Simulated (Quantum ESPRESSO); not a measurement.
# MgCdS2 (invented, alpha-NaFeO2 type): band edges, effective masses and transport, part 2 of 6

How do electrons and holes move in MgCdS2 (invented, alpha-NaFeO2 type)? Find the band edges, their curvature and the transport coefficients against doping.

Quantum ESPRESSO 7.5; DFT PBEsol, scalar-relativistic, plane waves, GBRV ultrasoft pseudopotentials.

So far, gap on the ground-state mesh (eV): step 2 (a first look on a coarse mesh) 1.30.

## 3. Relaxation

Gaps and masses hang on the geometry, which is therefore relaxed at this level first.

Contents of relax.in:

```
 &control
    calculation='vc-relax',
    prefix='x',
    outdir='./tmp',
    pseudo_dir='./pseudo',
    tprnfor=.true.,
    tstress=.true.,
    forc_conv_thr=2.0d-05,
    etot_conv_thr=1.0d-07,
    nstep=40,
 /
 &system
    ibrav=0,
    nat=4,
    ntyp=3,
    ecutwfc=45.0,
    ecutrho=270.0,
    occupations='fixed',
    nbnd=19,
 /
 &electrons
    conv_thr=1.0d-11,
    mixing_beta=0.7,
    electron_maxstep=100,
 /
 &ions
 /
 &cell
    press_conv_thr=0.1,
 /
ATOMIC_SPECIES
 Mg     24.3050  Mg.upf
 Cd    112.4140  Cd.upf
 S      32.0600  S.upf
CELL_PARAMETERS angstrom
     1.891510750    1.092064241    6.177648000
    -1.891510750    1.092064241    6.177648000
     0.000000000   -2.184128481    6.177648000
ATOMIC_POSITIONS crystal
 Mg     0.000000000   0.000000000   0.000000000
 Cd     0.500000000   0.500000000   0.500000000
 S      0.250000000   0.250000000   0.250000000
 S      0.750000000   0.750000000   0.750000000
K_POINTS automatic
 9 9 9 0 0 0
```

On the command line:

```bash
$ OMP_NUM_THREADS=1 mpirun -n 4 pw.x -nk 4 -in relax.in > relax.out
```

What it wrote:

```text
[banner, memory and clock lines left out]
Program PWSCF v.7.5

     Message from routine setup:
     using ibrav=0 with symmetry is DISCOURAGED, use correct ibrav instead

     G-vector sticks info

     bravais-lattice index     =            0
     lattice parameter (alat)  =      12.3822  a.u.
     unit-cell volume          =     516.6876 (a.u.)^3
     number of atoms/cell      =            4
     number of atomic types    =            3
     number of electrons       =        34.00
     number of Kohn-Sham states=           19
     kinetic-energy cutoff     =      45.0000  Ry
     charge density cutoff     =     270.0000  Ry
     scf convergence threshold =      1.0E-11
     mixing beta               =       0.7000
     number of iterations used =            8  plain     mixing
     energy convergence thresh.=      1.0E-07
     force convergence thresh. =      2.0E-05
     press convergence thresh. =      1.0E-01
     Exchange-correlation= SLA  PW   PSX  PSC
                           (   1   4  10   8   0   0   0)
     nstep                     =           40

     celldm(1)=  12.382214  celldm(2)=   0.000000  celldm(3)=   0.000000
     celldm(4)=   0.000000  celldm(5)=   0.000000  celldm(6)=   0.000000

     crystal axes: (cart. coord. in units of alat)
               a(1) = (   0.288675   0.166667   0.942809 )
               a(2) = (  -0.288675   0.166667   0.942809 )
               a(3) = (   0.000000  -0.333333   0.942809 )

     reciprocal axes: (cart. coord. in units 2 pi/alat)
               b(1) = (  1.732051  1.000000  0.353553 )
               b(2) = ( -1.732051  1.000000  0.353553 )
               b(3) = (  0.000000 -2.000000  0.353553 )

     PseudoPot. # 1 for Mg read from file:
     ./pseudo/Mg.upf
     Pseudo is Ultrasoft, Zval = 10.0
     Using radial grid of  821 points,  7 beta functions with:
                l(1) =   0
                l(2) =   0
                l(3) =   0
                l(4) =   1
                l(5) =   1
                l(6) =   2
                l(7) =   2
     Q(r) pseudized with  8 coefficients,  rinner =    1.200   1.200   1.200
                                                       1.200   1.200

     PseudoPot. # 2 for Cd read from file:
     ./pseudo/Cd.upf
     Pseudo is Ultrasoft + core correction, Zval = 12.0
     Using radial grid of  889 points,  6 beta functions with:
                l(1) =   0
                l(2) =   0
                l(3) =   1
                l(4) =   1
                l(5) =   2
                l(6) =   2
     Q(r) pseudized with  6 coefficients,  rinner =    1.000   1.000   1.000
                                                       1.000   1.000

     PseudoPot. # 3 for S  read from file:
     ./pseudo/S.upf
     Pseudo is Ultrasoft + core correction, Zval =  6.0
     Using radial grid of  907 points,  6 beta functions with:
                l(1) =   0
                l(2) =   0
                l(3) =   1
[...]
Q(r) pseudized with  8 coefficients,  rinner =    1.300   1.300   1.300
                                                       1.300   1.300

     atomic species   valence    mass     pseudopotential
     Mg               10.00    24.30500     Mg( 1.00)
     Cd               12.00   112.41400     Cd( 1.00)
     S                 6.00    32.06000     S ( 1.00)

     12 Sym. Ops., with inversion, found

   Cartesian axes

     site n.     atom                  positions (alat units)
         1        Mg     tau(   1) = (   0.0000000   0.0000000   0.0000000  )
         2        Cd     tau(   2) = (   0.0000000   0.0000000   1.4142136  )
         3        S      tau(   3) = (   0.0000000   0.0000000   0.7071068  )
         4        S      tau(   4) = (   0.0000000   0.0000000   2.1213203  )

     number of k points=    85
                       cart. coord. in units 2pi/alat
        k(    1) = (   0.0000000   0.0000000   0.0000000), wk =   0.0027435
        k(    2) = (   0.0000000  -0.2222222   0.0392837), wk =   0.0164609
        k(    3) = (   0.0000000  -0.4444444   0.0785674), wk =   0.0164609
        k(    4) = (   0.0000000  -0.6666666   0.1178511), wk =   0.0164609
        k(    5) = (   0.0000000  -0.8888889   0.1571348), wk =   0.0164609
        k(    6) = (  -0.1924501  -0.1111111   0.0785674), wk =   0.0164609
        k(    7) = (  -0.1924501  -0.3333333   0.1178511), wk =   0.0329218
        k(    8) = (  -0.1924501  -0.5555555   0.1571348), wk =   0.0329218
        k(    9) = (  -0.1924501  -0.7777778   0.1964186), wk =   0.0329218
        k(   10) = (  -0.1924501   1.0000000  -0.1178511), wk =   0.0329218
        k(   11) = (  -0.1924501   0.7777778  -0.0785674), wk =   0.0329218
        k(   12) = (  -0.1924501   0.5555555  -0.0392837), wk =   0.0329218
        k(   13) = (  -0.1924501   0.3333333  -0.0000000), wk =   0.0164609
        k(   14) = (  -0.3849002  -0.2222222   0.1571348), wk =   0.0164609
        k(   15) = (  -0.3849002  -0.4444444   0.1964186), wk =   0.0329218
        k(   16) = (  -0.3849002  -0.6666666   0.2357023), wk =   0.0329218
[...]
Dense  grid:    38953 G-vectors     FFT dimensions: (  72,  72,  72)

     Smooth grid:    21031 G-vectors     FFT dimensions: (  54,  54,  54)

     Initial potential from superposition of free atoms

     starting charge      33.1997, renormalised to      34.0000

     negative rho (up, down):  2.155E-02 0.000E+00
     Starting wfcs are   22 randomized atomic wfcs

     per-process dynamical memory:    85.1 Mb

     Self-consistent Calculation

     iteration #  1     ecut=    45.00 Ry     beta= 0.70
     Davidson diagonalization with overlap
     ethr =  1.00E-02,  avg # of iterations =  3.1

     Threshold (ethr) on eigenvalues was too large:
     Diagonalizing with lowered threshold

     Davidson diagonalization with overlap
     ethr =  9.12E-04,  avg # of iterations =  1.2

     negative rho (up, down):  2.113E-02 0.000E+00

     total energy              =    -287.81230134 Ry
     estimated scf accuracy    <       0.29299570 Ry

     iteration #  2     ecut=    45.00 Ry     beta= 0.70
     Davidson diagonalization with overlap
     ethr =  8.62E-04,  avg # of iterations =  2.1

     negative rho (up, down):  2.158E-02 0.000E+00

     total energy              =    -287.89559152 Ry
     estimated scf accuracy    <       0.07793709 Ry

     iteration #  3     ecut=    45.00 Ry     beta= 0.70
     Davidson diagonalization with overlap
     ethr =  2.29E-04,  avg # of iterations =  2.1

     negative rho (up, down):  2.163E-02 0.000E+00

     total energy              =    -287.91055025 Ry
[...]
estimated scf accuracy    <          2.3E-09 Ry

     iteration # 10     ecut=    45.00 Ry     beta= 0.70
     Davidson diagonalization with overlap
     ethr =  6.80E-12,  avg # of iterations =  7.7

     negative rho (up, down):  2.171E-02 0.000E+00

     total energy              =    -287.91524043 Ry
     estimated scf accuracy    <          1.2E-09 Ry

     iteration # 11     ecut=    45.00 Ry     beta= 0.70
     Davidson diagonalization with overlap
     ethr =  3.50E-12,  avg # of iterations =  2.0

     negative rho (up, down):  2.171E-02 0.000E+00

     total energy              =    -287.91524043 Ry
     estimated scf accuracy    <          9.2E-11 Ry

     iteration # 12     ecut=    45.00 Ry     beta= 0.70
     Davidson diagonalization with overlap
     ethr =  2.70E-13,  avg # of iterations =  5.4

     negative rho (up, down):  2.171E-02 0.000E+00

     total energy              =    -287.91524043 Ry
     estimated scf accuracy    <          3.5E-11 Ry

     iteration # 13     ecut=    45.00 Ry     beta= 0.70
     Davidson diagonalization with overlap
     ethr =  1.03E-13,  avg # of iterations =  2.1

     negative rho (up, down):  2.171E-02 0.000E+00

     total energy              =    -287.91524043 Ry
     estimated scf accuracy    <          7.1E-12 Ry

     iteration # 14     ecut=    45.00 Ry     beta= 0.70
     Davidson diagonalization with overlap
     ethr =  1.00E-13,  avg # of iterations =  2.0

     negative rho (up, down):  2.171E-02 0.000E+00

     total energy              =    -287.91524043 Ry
     estimated scf accuracy    <          2.2E-13 Ry

     iteration # 15     ecut=    45.00 Ry     beta= 0.70
     Davidson diagonalization with overlap
     ethr =  1.00E-13,  avg # of iterations =  1.0

     negative rho (up, down):  2.171E-02 0.000E+00

     End of self-consistent calculation

          k = 0.0000 0.0000 0.0000 (  2503 PWs)   bands (ev):

[...]
k = 0.0000-0.6721 0.1191 (  2580 PWs)   bands (ev):

[...]
k = 0.0000-0.8961 0.1588 (  2555 PWs)   bands (ev):

[...]
k =-0.5821 1.2322-0.0397 (  2551 PWs)   bands (ev):

[...]
k =-0.5821 1.0082-0.0000 (  2568 PWs)   bands (ev):

[...]
k =-0.7761 1.3442-0.0000 (  2550 PWs)   bands (ev):

[...]
k = 0.0000-0.0000 0.1191 (  2539 PWs)   bands (ev):

[...]
k = 0.0000-0.4481 0.1985 (  2581 PWs)   bands (ev):

[...]
k =-0.0000 0.6721-0.0000 (  2573 PWs)   bands (ev):

[...]
k =-0.1940 1.2322-0.0397 (  2563 PWs)   bands (ev):

[...]
k =-0.1940 1.0082-0.0000 (  2551 PWs)   bands (ev):

[...]
k =-0.3880-0.4481 0.3175 (  2575 PWs)   bands (ev):

[...]
k =-0.3880 1.3442-0.0000 (  2557 PWs)   bands (ev):

[...]
k =-0.5821-0.3361 0.3572 (  2566 PWs)   bands (ev):

[...]
k = 0.9701 0.1120-0.1985 (  2548 PWs)   bands (ev):

[...]
k = 0.7761 0.4481-0.1985 (  2559 PWs)   bands (ev):

[...]
k = 0.7761 0.2240-0.1588 (  2565 PWs)   bands (ev):

[...]
k = 0.5821 0.3361-0.1191 (  2562 PWs)   bands (ev):

[...]
k = 0.0000-0.0000 0.2382 (  2560 PWs)   bands (ev):

[...]
k =-0.0000-0.2240 0.2779 (  2582 PWs)   bands (ev):

[...]
k =-0.0000-0.4481 0.3175 (  2587 PWs)   bands (ev):

[...]
k =-0.0000 1.3442-0.0000 (  2562 PWs)   bands (ev):

[...]
k = 0.0000 1.1202 0.0397 (  2563 PWs)   bands (ev):

[...]
k = 0.0000 0.8961 0.0794 (  2564 PWs)   bands (ev):

[...]
k =-0.1940-0.1120 0.3175 (  2585 PWs)   bands (ev):

[...]
k =-0.1940-0.3361 0.3572 (  2583 PWs)   bands (ev):

[...]
k =-0.1940 1.2322 0.0794 (  2555 PWs)   bands (ev):

[...]
k =-0.1940 1.0082 0.1191 (  2558 PWs)   bands (ev):

[...]
k =-0.3880-0.2240 0.3969 (  2576 PWs)   bands (ev):

[...]
k =-0.3880 1.5683 0.0794 (  2572 PWs)   bands (ev):

[...]
k =-0.3880 1.3442 0.1191 (  2560 PWs)   bands (ev):

[...]
k =-0.3880 1.1202 0.1588 (  2555 PWs)   bands (ev):

[...]
k = 1.1641 0.6721-0.2382 (  2563 PWs)   bands (ev):

[...]
k = 1.1641 0.4481-0.1985 (  2559 PWs)   bands (ev):

[...]
k = 0.9701 0.5601-0.1588 (  2555 PWs)   bands (ev):

[...]
k = 0.0000-0.0000 0.3572 (  2563 PWs)   bands (ev):

[...]
k = 0.0000-0.2240 0.3969 (  2583 PWs)   bands (ev):

[...]
k =-0.0000 1.5683 0.0794 (  2580 PWs)   bands (ev):

[...]
7.2217  11.1653  12.8280

          k = 0.0000 1.3442 0.1191 (  2564 PWs)   bands (ev):

[...]
7.0952   9.9413  12.3630

          k =-0.1940-0.1120 0.4366 (  2586 PWs)   bands (ev):

[...]
7.4188  11.6316  12.1771

          k =-0.1940 1.6803 0.1191 (  2579 PWs)   bands (ev):

[...]
7.1276  11.5631  12.9279

          k =-0.1940 1.4562 0.1588 (  2580 PWs)   bands (ev):

   -67.0855 -34.0481 -34.0429 -34.0413  -4.5039  -4.3108  -0.1609  -0.1149
     0.0381   0.0619   0.1640   3.2759   4.2976   5.6391   5.8372   6.1791
     6.8704  10.6257  12.5877

          k = 1.3582 0.7841-0.1985 (  2577 PWs)   bands (ev):

   -67.0855 -34.0482 -34.0422 -34.0410  -4.6418  -4.5115  -0.1907  -0.1220
    -0.0055   0.0618   0.1277   3.6134   4.5611   5.7306   6.1188   6.2842
     7.3256  11.0250  12.6798

          k = 0.0000-0.0000 0.4763 (  2577 PWs)   bands (ev):

   -67.0856 -34.0485 -34.0405 -34.0405  -4.9691  -4.7445  -0.1875  -0.1875
    -0.1182   0.1075   0.1075   3.9009   4.6084   6.6914   6.6914   7.4449
     7.4449  11.4520  11.6097

          k = 0.0000 1.7923 0.1588 (  2592 PWs)   bands (ev):

   -67.0856 -34.0484 -34.0410 -34.0407  -4.8324  -4.7319  -0.1966  -0.1636
    -0.0850   0.0942   0.1068   4.0220   4.4842   6.2947   6.5139   6.9468
     7.4154  11.7556  12.2624

     highest occupied, lowest unoccupied level (ev):     7.4449    8.9059

!    total energy              =    -287.91524043 Ry
     estimated scf accuracy    <          4.3E-15 Ry

     The total energy is the sum of the following terms:
     one-electron contribution =    -118.82675544 Ry
     hartree contribution      =      76.46583185 Ry
     xc contribution           =     -72.58490926 Ry
     ewald contribution        =    -172.96940757 Ry

     convergence has been achieved in  15 iterations

     negative rho (up, down):  2.171E-02 0.000E+00

     Forces acting on atoms (cartesian axes, Ry/au):

     atom    1 type  1   force =    -0.00000000    0.00000000   -0.00000000
     atom    2 type  2   force =     0.00000000    0.00000000    0.00000000
     atom    3 type  3   force =     0.00000000   -0.00000000    0.00000891
     atom    4 type  3   force =    -0.00000000    0.00000000   -0.00000891

     Total force =     0.000013     Total SCF correction =     0.000000

     Computing stress (Cartesian axis) and pressure

     negative rho (up, down):  2.171E-02 0.000E+00
          total   stress  (Ry/bohr**3)                   (kbar)     P=        0.23
   0.00000111   0.00000000   0.00000000            0.16        0.00        0.00
  -0.00000000   0.00000111  -0.00000000           -0.00        0.16       -0.00
   0.00000000  -0.00000000   0.00000252            0.00       -0.00        0.37

     XML data file, charge density, pseudopotentials, collected wavefunctions
```

Elapsed: 12 min, on 4 MPI ranks of Arm Neoverse V1, shared host; peak memory 0.16 GiB.

Step by step:

```tsv
step	energy less that of the first step (eV)	largest force (eV/Å)	volume (Å³)
1	0.0000	0.5759	76.57
2	-0.0174	0.4901	75.98
3	-0.0358	0.3516	75.26
4	-0.0492	0.1286	74.41
5	-0.0507	0.0300	74.26
6	-0.0509	0.0084	74.37
7	-0.0510	0.0018	74.54
8	-0.0510	0.0003	74.55
9	-0.0510	0.0003	74.55
10	-0.0503	0.0002	74.55
```

```tsv
conventional cell, symmetrised	before	after	change
a (Å)	3.783	3.752	-0.8 %
b (Å)	3.783	3.752	-0.8 %
c (Å)	18.533	18.342	-1.0 %
volume (Å³/atom)	19.14	18.64	-2.6 %
```

The atoms that moved most (Å, as changes of fractional coordinates times the final cell):

```tsv
atom	dx	dy	dz	length
S4	0.000	0.000	-0.069	0.069
S3	0.000	0.000	0.069	0.069
```

The relaxed structure:

```cif
data_structure
_symmetry_space_group_name_H-M 'P 1'
_symmetry_Int_Tables_number 1
_cell_length_a 6.4864
_cell_length_b 6.4864
_cell_length_c 6.4864
_cell_angle_alpha 33.626
_cell_angle_beta 33.626
_cell_angle_gamma 33.626
_cell_volume 74.55
loop_
_atom_site_label
_atom_site_type_symbol
_atom_site_fract_x
_atom_site_fract_y
_atom_site_fract_z
_atom_site_occupancy
Mg1 Mg 0.00000 0.00000 0.00000 1
Cd2 Cd 0.50000 0.50000 0.50000 1
S3 S 0.25377 0.25377 0.25377 1
S4 S 0.74623 0.74623 0.74623 1
```

Numbers from this step:

```
free energy                  : -3917.2864 eV
energy per atom              : -979.3216 eV
volume per atom              : 18.64 Å³
pressure                     : 0.02300 GPa
gap on the ground-state mesh : 1.461 eV
```

The relaxation ends with a largest force of 2.3e-4 eV/Å.

[end of part 2 of 6]

[Launcher and loader lines and one remark on files are left out of these logs.]

[Logs are printed without paths, hosts, clocks, repeated set-up lines and the standing remarks that a program may print on its own settings, such as how far it seeks lower states.]

[Hosts, paths, dates, database ids (printed as entryN), source tags and the programs' standing remarks are cut or masked in the printed files.]
